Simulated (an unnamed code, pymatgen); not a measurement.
**Powder patterns of InMoS4 with pymatgen**

Aim: the powder lines of InMoS4, from the structure by a short script. The structure is made up (other elements in a known structure type) and was relaxed with DFT (PBE) in that symmetry; it need not be stable.

Library: pymatgen 2026.9.24; kinematic powder X-ray diffraction, neutral independent atoms without anomalous dispersion, Lorentz-polarisation factor of an unpolarised beam without monochromator. For the neutron runs: kinematic powder neutron diffraction, constant wavelength, bound coherent scattering lengths of natural elements, Lorentz factor 1/(sin² θ cos θ), nuclear scattering alone.

## Run 1: Cu Kα1 X-rays, λ = 1.54056 Å

File run.py:

```python
from pymatgen.analysis.diffraction.xrd import XRDCalculator
from pymatgen.core import Lattice, Structure

s = Structure.from_spacegroup(
    "Cmmm", Lattice.orthorhombic(8.28976, 8.69692, 3.67943),
    ["In", "Mo", "S", "S"],
    [[0.5, 0, 0],
     [0, 0, 0.5],
     [0.5, 0.31856, 0],
     [0.71201, 0, 0.5]], tol=1e-3)
print(s.composition.formula, "|", len(s), "sites | density %.3f g/cm^3" % s.density)
calc = XRDCalculator(wavelength="CuKa1")
pat = calc.get_pattern(s, two_theta_range=(5, 65))
print("two_theta,d_spacing,intensity,reflections")
for tt, d, i, hkls in zip(pat.x, pat.d_hkls, pat.y, pat.hkls):
    if i < 2:
        continue
    print(f"{tt:.3f},{d:.4f},{i:.2f}," + " ".join("(" + " ".join(map(str, h["hkl"])) + ")x%d" % h["multiplicity"] for h in hkls))
```

```console
$ python run.py
```

```text
In2 Mo2 S8 | 12 sites | density 4.244 g/cm^3
two_theta,d_spacing,intensity,reflections
20.406,4.3485,100.00,(0 2 0)x2
21.420,4.1449,76.90,(2 0 0)x2
28.431,3.1367,88.72,(1 1 1)x8
29.753,3.0003,16.66,(2 2 0)x4
31.833,2.8088,9.56,(0 2 1)x4
32.512,2.7517,22.44,(2 0 1)x4
32.698,2.7365,10.26,(1 3 0)x4
34.014,2.6335,2.58,(3 1 0)x4
41.073,2.1958,76.08,(1 3 1)x8
41.498,2.1742,19.58,(0 4 0)x2
42.162,2.1415,54.61,(3 1 1)x8
43.638,2.0724,23.15,(4 0 0)x2
47.164,1.9254,8.21,(2 4 0)x4
48.627,1.8708,14.84,(4 2 0)x4
49.504,1.8397,18.42,(0 0 2)x2
51.995,1.7573,54.56,(3 3 1)x8
53.683,1.7060,2.12,(2 4 1)x8
54.082,1.6943,13.54,(0 2 2)x4
54.527,1.6815,11.60,(2 0 2)x4
58.831,1.5683,5.30,(2 2 2)x8
59.811,1.5450,7.79,(1 5 1)x8
60.599,1.5268,2.98,(1 3 2)x8
61.791,1.5001,9.30,(4 4 0)x4
62.293,1.4893,5.38,(5 1 1)x8
64.202,1.4495,7.71,(0 6 0)x2
64.717,1.4392,2.58,(5 3 0)x4
```

It took 1.2 s on 4 threads of Intel(R) Xeon(R) Platinum 8488C (Sapphire Rapids), with other jobs on the host, peak memory 0.19 GiB.

26 lines are printed; the strongest is 020 at 20.41° (d = 4.348 Å).

## Run 2: neutrons of λ = 1.909 Å (absorption by In left out)

run.py:

```python
from pymatgen.analysis.diffraction.neutron import NDCalculator
from pymatgen.core import Lattice, Structure

s = Structure.from_spacegroup(
    "Cmmm", Lattice.orthorhombic(8.28976, 8.69692, 3.67943),
    ["In", "Mo", "S", "S"],
    [[0.5, 0, 0],
     [0, 0, 0.5],
     [0.5, 0.31856, 0],
     [0.71201, 0, 0.5]], tol=1e-3)
print(s.composition.formula, "|", len(s), "sites | density %.3f g/cm^3" % s.density)
calc = NDCalculator(wavelength=1.909)
pat = calc.get_pattern(s, two_theta_range=(0, 70))
rows = sorted(zip(pat.y, pat.x, pat.d_hkls, pat.hkls), key=lambda r: -r[0])[:25]
print("the strongest lines\n     I   2theta       d  hkl")
for i, tt, d, hkls in rows:
    print("%6.1f %8.3f %7.4f  " % (i, tt, d) + " ".join("(" + " ".join(map(str, h["hkl"])) + ")x%d" % h["multiplicity"] for h in hkls))
```

```console
$ python run.py
```

```text
In2 Mo2 S8 | 12 sites | density 4.244 g/cm^3
the strongest lines
     I   2theta       d  hkl
 100.0   65.798  1.7573  (3 3 1)x8
  80.9   51.532  2.1958  (1 3 1)x8
  53.7   25.360  4.3485  (0 2 0)x2
  51.4   52.938  2.1415  (3 1 1)x8
  41.4   39.732  2.8088  (0 2 1)x4
  39.1   26.628  4.1449  (2 0 0)x2
  35.0   35.432  3.1367  (1 1 1)x8
  33.1   62.508  1.8397  (0 0 2)x2
  32.1   54.848  2.0724  (4 0 0)x2
  21.8   52.081  2.1742  (0 4 0)x2
  21.5   69.831  1.6676  (4 2 1)x8
  19.4   42.501  2.6335  (3 1 0)x4
  19.3   68.576  1.6943  (0 2 2)x4
  18.0   40.593  2.7517  (2 0 1)x4
  16.8   18.306  6.0005  (1 1 0)x4
  15.2   69.172  1.6815  (2 0 2)x4
  14.9   61.354  1.8708  (4 2 0)x4
  11.7   61.318  1.8718  (0 4 1)x4
   4.7   40.829  2.7365  (1 3 0)x4
   4.4   68.209  1.7023  (1 5 0)x4
   3.4   59.437  1.9254  (2 4 0)x4
   3.4   65.731  1.7589  (1 1 2)x8
   1.7   30.071  3.6794  (0 0 1)x2
   1.3   37.101  3.0003  (2 2 0)x4
   0.7   48.472  2.3252  (2 2 1)x8
```

Run time: 1.2 s on 4 threads of Intel(R) Xeon(R) Platinum 8488C (Sapphire Rapids), with other jobs on the host, peak memory 0.19 GiB.

25 lines are printed; the strongest is 331 at 65.80° (d = 1.757 Å).

## Run 3

Contents of POSCAR:

```
sample
1.0
    8.2897567700     0.0000000000     0.0000000000
    0.0000000000     8.6969241400     0.0000000000
    0.0000000000     0.0000000000     3.6794294800
In Mo S
2 2 8
Direct
0.50000000 0.00000000 0.00000000
0.00000000 0.50000000 0.00000000
0.00000000 0.00000000 0.50000000
0.50000000 0.50000000 0.50000000
0.50000000 0.31856000 0.00000000
0.50000000 0.68144000 0.00000000
0.71201000 0.00000000 0.50000000
0.28799000 0.00000000 0.50000000
0.00000000 0.81856000 0.00000000
0.00000000 0.18144000 0.00000000
0.21201000 0.50000000 0.50000000
0.78799000 0.50000000 0.50000000
```

File run.py:

```python
from pymatgen.analysis.diffraction.xrd import XRDCalculator
from pymatgen.core import Structure

s = Structure.from_file("POSCAR")
print(s.composition.formula, "|", len(s), "sites | density %.3f g/cm^3" % s.density)
calc = XRDCalculator(wavelength="FeKa", debye_waller_factors={"In": 0.51, "Mo": 0.57, "S": 0.8})
pat = calc.get_pattern(s, two_theta_range=(0, 1.57))
print("2theta      d       I   hkl x multiplicity")
for tt, d, i, hkls in zip(pat.x, pat.d_hkls, pat.y, pat.hkls):
    if i >= 1:
        print("%7.3f %7.4f %7.2f  " % (tt, d, i) + " ".join("(" + " ".join(map(str, h["hkl"])) + ")x%d" % h["multiplicity"] for h in hkls))
```

```console
$ python run.py
```

```text
In2 Mo2 S8 | 12 sites | density 4.244 g/cm^3
ValueError: max() iterable argument is empty
```

Time and hardware: 1.9 s on 4 threads of Intel(R) Xeon(R) Platinum 8488C (Sapphire Rapids), with other jobs on the host, peak memory 0.19 GiB.

What went wrong?

The fault: two-theta range typed in radians. The range is in degrees of 2θ, so 0 to 1.57 holds next to nothing. This output isn't the pattern of the compound under the conditions meant.

**Reading.** The cell of run 1 is orthorhombic, Cmmm. All indices obey h+k=2n, so the lattice is C-centred (C). The space group sets no further condition on zones or rows. Absences alone leave C222, Cmm2, C2mm, Cm2m and Cmmm; intensities must choose among them. The listed lines don't settle it: they also obey conditions that the true group lacks (for one, 00l: l=2n), since the lines that break them are weak, overlapped or out of range. Groups such as C222_1, each with conditions of its own, can't be excluded from this list.

[Logs are printed without paths, hosts, clocks, repeated set-up lines and the standing remarks that a program may print on its own settings, such as how far it seeks lower states.]

[A formula made up here can match a known compound.]
